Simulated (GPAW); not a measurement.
Some values are withheld and marked by numbers in brackets.

```
! title: Screening of a field by W2N(OH)2 MXene monolayer
! method: GPAW, PAW setups; slab in vacuum (and 2 further levels or steps)
! program: GPAW 26.7.0
! settings of one run: mode pw, cutoff 500 eV, PBE, k mesh (12, 12), fermi-dirac smearing, smearing width 0.05 eV, nbands 160, dipole on, probe 5.8 Å, vac 8 Å
! cost: 9 runs, 52 min in all on 1 thread of Intel Xeon Platinum 8375C at 2.90GHz (Ice Lake), shared host (the runs of this entry)
! notes: The cell holds an odd number of electrons, so without spin polarisation it must come out metallic and without a moment, whatever its true state. The layer’s cell and atoms come from the relaxation; spin-orbit coupling and temperature are left out.
! work function, upper and lower face: 2.765 and 2.788 eV
! dipole along the normal: 9.4e-4 e Å
! induced dipole per field: [1]
! out-of-plane polarisability per area, α/(ε0 A): 13.2 Å
CELL_PARAMETERS angstrom
2.78587 0.00000 0.00000
-1.39293 2.41263 0.00000
0.00000 0.00000 23.90070
ATOMIC_POSITIONS crystal
H 0.33333 0.66667 0.33472
O 0.33333 0.66667 0.37601
W 0.66667 0.33333 0.43733
N 0.00000 0.00000 0.50000
W 0.33333 0.66667 0.56267
O 0.66667 0.33333 0.62399
H 0.66667 0.33333 0.66528
```

**Question.** What are the withheld values?

[1] induced dipole per field (W2N(OH)2 MXene monolayer): 0.492 e Å per V/Å. The field induces 0.492 e Å per V/Å, a polarisable thickness α/(ε0 A) of 13.2 Å beside 7.90 Å between the outermost nuclei. A perfect conductor would give the distance between its two image planes; a dielectric of thickness t gives t(1 - 1/ε).

[Logs are printed without paths, hosts, clocks, repeated set-up lines and the standing remarks that a program may print on its own settings, such as how far it seeks lower states.]

[Hosts, paths, dates, database ids (printed as entryN), source tags and the programs' standing remarks are cut or masked in the printed files.]
